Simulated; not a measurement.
# Structural relaxation of random alloy of the tetragonal HfO2-TiO2 line, x = 0.3125 (96 atoms)

How does random alloy of the tetragonal HfO2-TiO2 line, x = 0.3125 (96 atoms) relax, and what do bonds, charges and levels look like afterwards?

Main program and level: unnamed code; Kohn-Sham DFT, PBE, PAW (set soft_2), plane waves.

## 1. The starting structure

The cell holds 96 atoms: 22 Hf, 64 O and 10 Ti. Its edges and angles: a = 9.995 Å, b = 9.995 Å, c = 10.296 Å, α = 90.0°, β = 90.0°, γ = 90.0°. It derives from HfO2 (tetragonal HfO2-TiO2) and TiO2, repeated 2×2×2. Tetragonal HfO2-TiO2: 96 atoms, 10 of 32 Hf sites given to Ti at random, cell and internal coordinates interpolated linearly between the end members (Vegard's rule); not relaxed, displaced by a Gaussian of 0.02 Å. Lattice constants are starting values near those of PBE.

What the set-up can't give: The host structure and its lattice constant were typed by rule, without a check against the phase diagram. No spin–orbit coupling is included, so levels derived from the heavy atoms are approximate.

## 2. Single point at the start

A single point comes first, to see the forces before anything moves.

File input.yaml:

```yaml
crystal:
  lattice:
    - [9.99514, 0.0, 0.0]
    - [0.0, 9.99514, 0.0]
    - [0.0, 0.0, 10.2963]
  atoms:
    - { symbol: Hf, position: [0.25325, 0.37378, 0.12397] }
    - { symbol: Hf, position: [0.24785, 0.12673, 0.37053] }
    - { symbol: O, position: [0.12849, 0.99848, 0.02562] }
    - { symbol: O, position: [0.1245, 0.00293, 0.271] }
    - { symbol: O, position: [0.37435, 0.99923, 0.4772] }
    - { symbol: O, position: [0.3728, 0.99965, 0.22329] }
    - { symbol: Hf, position: [8.0e-05, 0.12617, 0.12286] }
    - { symbol: Hf, position: [0.00229, 0.3768, 0.37598] }
    - { symbol: O, position: [0.3768, 0.24863, 0.02476] }
    - { symbol: O, position: [0.37313, 0.24946, 0.27603] }
    - { symbol: O, position: [0.12362, 0.24921, 0.47367] }
    - { symbol: O, position: [0.12331, 0.24866, 0.22498] }
    - { symbol: Ti, position: [0.24776, 0.37547, 0.62822] }
    - { symbol: Ti, position: [0.25148, 0.12462, 0.87328] }
    - { symbol: O, position: [0.1235, 0.00339, 0.5251] }
    - { symbol: O, position: [0.12373, 0.00038, 0.77908] }
    - { symbol: O, position: [0.37524, 0.00124, 0.97558] }
    - { symbol: O, position: [0.3743, 0.99771, 0.72432] }
    - { symbol: Ti, position: [0.99958, 0.12617, 0.62663] }
    - { symbol: Ti, position: [0.00186, 0.37557, 0.87672] }
    - { symbol: O, position: [0.37349, 0.25251, 0.526] }
    - { symbol: O, position: [0.3744, 0.25098, 0.77485] }
    - { symbol: O, position: [0.12726, 0.25304, 0.97925] }
    - { symbol: O, position: [0.12221, 0.24711, 0.72402] }
    - { symbol: Hf, position: [0.25032, 0.87675, 0.12561] }
    - { symbol: Hf, position: [0.24595, 0.62439, 0.37661] }
    - { symbol: O, position: [0.12546, 0.50152, 0.02457] }
    - { symbol: O, position: [0.1246, 0.50037, 0.2758] }
    - { symbol: O, position: [0.3754, 0.50024, 0.4737] }
    - { symbol: O, position: [0.37576, 0.50024, 0.22719] }
    - { symbol: Ti, position: [0.0024, 0.62537, 0.12427] }
    - { symbol: Hf, position: [0.99872, 0.87585, 0.37515] }
    - { symbol: O, position: [0.37431, 0.75009, 0.0238] }
    - { symbol: O, position: [0.3764, 0.74911, 0.27738] }
    - { symbol: O, position: [0.12581, 0.75119, 0.47287] }
    - { symbol: O, position: [0.12534, 0.75148, 0.22315] }
    - { symbol: Ti, position: [0.24947, 0.87507, 0.62233] }
    - { symbol: Ti, position: [0.25063, 0.62669, 0.87333] }
    - { symbol: O, position: [0.1257, 0.49737, 0.52492] }
    - { symbol: O, position: [0.12177, 0.50224, 0.77579] }
    - { symbol: O, position: [0.37495, 0.49845, 0.97747] }
    - { symbol: O, position: [0.37894, 0.49628, 0.7274] }
    - { symbol: Hf, position: [0.00326, 0.62568, 0.62267] }
    - { symbol: Hf, position: [0.00173, 0.87464, 0.87383] }
    - { symbol: O, position: [0.37254, 0.7511, 0.52654] }
    - { symbol: O, position: [0.37375, 0.75104, 0.77278] }
    - { symbol: O, position: [0.1266, 0.75009, 0.97464] }
    - { symbol: O, position: [0.1248, 0.75174, 0.72646] }
    - { symbol: Hf, position: [0.75106, 0.37528, 0.12515] }
    - { symbol: Hf, position: [0.75124, 0.12547, 0.37633] }
    - { symbol: O, position: [0.62438, 0.99513, 0.02702] }
    - { symbol: O, position: [0.62938, 0.00088, 0.27481] }
    - { symbol: O, position: [0.87473, 0.99976, 0.47503] }
    - { symbol: O, position: [0.87275, 0.99897, 0.22306] }
    - { symbol: Hf, position: [0.5005, 0.12441, 0.12596] }
    - { symbol: Hf, position: [0.49965, 0.37697, 0.37541] }
    - { symbol: O, position: [0.87938, 0.24621, 0.02374] }
    - { symbol: O, position: [0.8768, 0.25506, 0.27452] }
    - { symbol: O, position: [0.62509, 0.24955, 0.47759] }
    - { symbol: O, position: [0.62443, 0.25136, 0.22438] }
    - { symbol: Ti, position: [0.74745, 0.37563, 0.62598] }
    - { symbol: Hf, position: [0.75259, 0.12478, 0.8738] }
    - { symbol: O, position: [0.62613, 0.00048, 0.52555] }
    - { symbol: O, position: [0.62485, 0.00232, 0.77572] }
    - { symbol: O, position: [0.87881, 0.00222, 0.97628] }
    - { symbol: O, position: [0.87174, 0.00121, 0.72582] }
    - { symbol: Hf, position: [0.50162, 0.12709, 0.62422] }
    - { symbol: Hf, position: [0.50165, 0.37387, 0.8788] }
    - { symbol: O, position: [0.87233, 0.24648, 0.52179] }
    - { symbol: O, position: [0.87322, 0.24776, 0.7788] }
    - { symbol: O, position: [0.62435, 0.24731, 0.97716] }
    - { symbol: O, position: [0.62383, 0.24753, 0.7267] }
    - { symbol: Hf, position: [0.75125, 0.87413, 0.12773] }
    - { symbol: Hf, position: [0.75026, 0.62824, 0.37598] }
    - { symbol: O, position: [0.62812, 0.50022, 0.02263] }
    - { symbol: O, position: [0.6299, 0.49891, 0.27461] }
    - { symbol: O, position: [0.8736, 0.49959, 0.47547] }
    - { symbol: O, position: [0.8754, 0.50132, 0.22848] }
    [... 12 atom lines left out ...]
    - { symbol: Ti, position: [0.50167, 0.62809, 0.62647] }
    - { symbol: Hf, position: [0.50177, 0.87324, 0.87331] }
    - { symbol: O, position: [0.87212, 0.75247, 0.52451] }
    - { symbol: O, position: [0.8778, 0.74844, 0.77415] }
    - { symbol: O, position: [0.62519, 0.75184, 0.97512] }
    - { symbol: O, position: [0.62542, 0.75003, 0.72534] }
kpoints:
  mp_grid: { grid: [2, 2, 2] }
hamiltonian:
  xc: pbe
scf:
  occupations: { method: fermi_dirac, width: 0.025 }
output:
  forces: true
```

Command:

```bash
dft run input.yaml --threads 6 --pin off --max-ram 76800MiB --backend cuda --events-out ev --progress --plain --runs-dir out
```

Numbers of over 12 decimals in the logs are rounded to 6 here.

The log of the run:

```text
Engine: dft, x86_64-unknown-linux-gnu
Pseudopotentials: kind: paw
Pseudopotential: Hf, paw, valence charge 26, recommended cutoff 420 eV (normal), Hf.paw
Pseudopotential: O, paw, valence charge 6, recommended cutoff 420 eV (normal), O.paw
Pseudopotential: Ti, paw, valence charge 12, recommended cutoff 420 eV (normal), Ti.paw
[... 5 lines on functional and potentials left out ...]
concurrent solve slots: 4 of 6 are kept, ahead of what memory takes: no pass of the eigensolver takes more rounds on 4
device memory: the entry about to start is reckoned to put 17.1 GiB on a device that reports 62.6 GiB free
GPU FFT provider: cuFFT
GPU libraries: cuBLAS 13.8.2, cuFFT 12.4.0, cuSOLVER 12.3.4
Crystal: 96 atoms, lattice volume = 1028.629 Å³
Basis set: ecut = 420 eV, 20087 PW (Γ), exchange–correlation on 144×144×144 points (8 copies of the dense FFT grid, shifted against one another)
Bands: 634, of which v1, the nominal top of the filled ones, is band 538 counted from 1 (537 counted from 0)
Symmetry: 1 space group operations
Space group: P1 (ITA 1), of the structure as read, at distance tolerance 1.0e-4 Å
k-points: 8
[... 7 lines on functional and potentials left out ...]
Initial density: superposition of atomic densities (neutral atoms: chi_scale 0, normalization atom), corrected by the library's trained network
Initial wavefunctions: pseudopotential atomic-orbital guess
GPU buffer pool allocated for 373248 grid points (all kernels)
GPU transforms: local potential and band sums: pruned to the plane-wave sphere, on 72×72×72
Functional: x = pbe(κ = 0.804, μ = 0.219515), c = pbe(β = 0.066725)
SCF iter   1: F=—  HF=-407329.359676 eV  |F-HF|=—  |Δ(HF+E_count)|=         —  Δρ=4.58e-3  dr2=1.38e-1  ethr=1.77e-3  ⟨swp⟩=5.0  Hψ=15252  notcnv=0  defer=266
preconditioner: auto → Resta (q_TF=auto, 2.749 Å⁻¹)  ε∞=6.0  [insulator: Δε(μ)=2.122 eV  Ē_g=16.417 eV  σ=0.025 eV  W_gap=1.00  n_scr=372 (ndim 8)  ℏωp=36.8 eV  f_vac=0.048  D(μ)=0.00/eV (n_scr^D=0)  ε∞_Penn≈6.0]
SCF iter   2: F=—  HF=-407329.358626 eV  |F-HF|=—  |Δ(HF+E_count)|=   1.05e-3  Δρ=2.70e-3  dr2=5.17e-2  ethr=1.29e-5  ⟨swp⟩=2.0  Hψ=10037  notcnv=0  defer=627
SCF iter   3: F=—  HF=-407329.364860 eV  |F-HF|=—  |Δ(HF+E_count)|=   6.23e-3  Δρ=1.50e-3  dr2=1.85e-2  ethr=4.80e-6  ⟨swp⟩=3.0  Hψ=8707  notcnv=0  defer=547
automatic band count: iteration 3 solves 624 bands in place of 634: the levels show a gap, and the empty bands left out lie too high to hold charge; the band table lists the bands solved (type scf.n_extra_bands for more)
SCF iter   4: F=—  HF=-407329.364661 eV  |F-HF|=—  |Δ(HF+E_count)|=   1.99e-4  Δρ=3.56e-4  dr2=1.59e-3  ethr=1.72e-6  ⟨swp⟩=2.1  Hψ=8634  notcnv=0  defer=547
SCF iter   5: F=—  HF=-407329.359764 eV  |F-HF|=—  |Δ(HF+E_count)|=   4.90e-3  Δρ=2.11e-4  dr2=4.99e-4  ethr=1.48e-7  ⟨swp⟩=2.0  Hψ=8501  notcnv=0  defer=547
SCF iter   6: F=—  HF=-407329.359194 eV  |F-HF|=—  |Δ(HF+E_count)|=   5.70e-4  Δρ=1.31e-4  dr2=1.90e-4  ethr=4.63e-8  ⟨swp⟩=2.0  Hψ=8541  notcnv=0  defer=547
SCF iter   7: F=—  HF=-407329.359188 eV  |F-HF|=—  |Δ(HF+E_count)|=   6.38e-6  Δρ=4.01e-5  dr2=1.95e-5  ethr=1.76e-8  ⟨swp⟩=2.0  Hψ=8509  notcnv=0  defer=547
SCF iter   8: F=—  HF=-407329.365349 eV  |F-HF|=—  |Δ(HF+E_count)|=   6.16e-3  Δρ=2.09e-5  dr2=4.77e-6  ethr=1.81e-9  ⟨swp⟩=2.0  Hψ=8552  notcnv=0  defer=547
SCF iter   9: F=—  HF=-407329.365352 eV  |F-HF|=—  |Δ(HF+E_count)|=   2.94e-6  Δρ=1.22e-5  dr2=1.73e-6  ethr=4.43e-10  ⟨swp⟩=2.0  Hψ=8653  notcnv=0  defer=547
SCF iter  10: F=—  HF=-407329.365353 eV  |F-HF|=—  |Δ(HF+E_count)|=   3.00e-7  Δρ=5.58e-6  dr2=3.72e-7  ethr=1.61e-10  ⟨swp⟩=2.0  Hψ=8565  notcnv=0  defer=547
SCF iter  11: F=-407329.365353 eV  HF=-407329.365353 eV  |F-HF|=2.97e-9  |Δ(HF+E_count)|=   4.09e-8  Δρ=2.37e-6  dr2=5.67e-8  ethr=9.29e-12  ⟨swp⟩=4.2  Hψ=17380  notcnv=0
SCF 1 converged in 11 iterations: F = -407329.365353 eV  dr2 = 5.67e-8
  greatest PAW one-centre occupation: 0.999 electrons in one spin orbital (limit 2), on the Ti atom at site 36 (counted from 0), in its partial waves of l = 0
SCF converged after 11 iterations
Free energy (F): -407329.365353 eV
Harris-Foulkes:  -407329.365353 eV  (|F-HF|=2.97e-9)
Internal energy: -407329.365353 eV  (E = F + TS)
E sigma→0 (E₀):  -407329.365353 eV
Fermi energy:    14.674061 eV
--- Per-component energies (eV) ---
  E_band       = -1168.654292
  E_kinetic    = 23226.468002
  E_local      = -154057.800683  (includes V_loc(G=0)·N_el)
  E_nonlocal   = -24234.836607
  E_hartree    = 69821.550018
  E_xc         = -12322.334895
  E_vxc        = -13136.093575  (∫ρ·V_xc dr)
  E_paw        = -172967.523695  (= ΣΔE_a)
  E_vpaw       = 27390.364083  (= ΣTr[D̂ρ^β])
  E_aug_tail   = 0.159740  (compensation charges beyond the density's cutoff)
  E_ewald      = -136795.047233
  E_smearing   = -0.000000  (= −TS)
  E_closure    = -0.000000  (closes the sum)
  Σ components = -407329.365353   (vs F -407329.365353, Δ=0.00e0)
--- Forces (eV/Å), atoms counted from 1 ---
  atom   1  Hf    -0.68820806     0.09434816     0.09008101
  atom   2  Hf    -0.01075137    -0.39156606     0.91902134
  atom   3  O     -0.31398707     0.66938579    -0.57947930
  atom   4  O     -0.38287046    -0.68568179     0.46979118
  atom   5  O      0.70107174    -1.09402875    -0.98096767
  atom   6  O      0.70228845     0.13651623     0.82178438
  atom   7  Hf     0.29299101    -0.74643118     0.16944047
  atom   8  Hf    -0.63391615    -0.22814349     0.01227100
  atom   9  O     -0.27219514     0.09140411    -0.28866609
  atom  10  O      0.45283514     0.41168333    -0.44686851
  atom  11  O      0.02402735    -0.05133874     0.84308653
  atom  12  O      0.66589319     0.58877028     0.12854777
  atom  13  Ti     0.61515323    -0.40267269    -0.28761276
  atom  14  Ti     0.03667577    -0.41844541     0.01634575
[...]
atom  95  O     -0.03226453    -0.33171733     0.16913027
  atom  96  O     -1.24186441    -0.92437406    -0.35440065
  max |Σ_I F_I| component: 1.07e-4 eV/Å
```

It took 5.4 s on 1 × NVIDIA H100 80GB HBM3 with 6 threads of AMD EPYC 7R13 (Zen 3), shared host; peak memory 1.4 GiB.

That memory is the host's; the program planned up to 17.1 GiB on the GPU.

Read from the output:

```
free energy            : -407329.3654 eV
free energy per atom   : -4243.0142 eV/atom
SCF cycles             : 11
r.m.s. force component : 0.6892 eV/Å
longest force          : 2.483 eV/Å
Fermi energy           : 14.67 eV
```

The r.m.s. force component of 0.69 eV/Å sets the starting point.

Length of the force by element:

| element | coordination | atoms | mean length of the force (eV/Å) | spread | least | most |
| --- | --- | --- | --- | --- | --- | --- |
| Hf | all | 22 | 0.793 | 0.286 | 0.345 | 1.34 |
| O | all | 64 | 1.21 | 0.620 | 0.199 | 2.48 |
| Ti | all | 10 | 0.518 | 0.180 | 0.250 | 0.789 |

[end of part 1 of 4]

[Logs are printed without paths, hosts, clocks, repeated set-up lines and the standing remarks that a program may print on its own settings, such as how far it seeks lower states.]

[Hosts, paths, dates, database ids (printed as entryN), source tags and the programs' standing remarks are cut or masked in the printed files.]
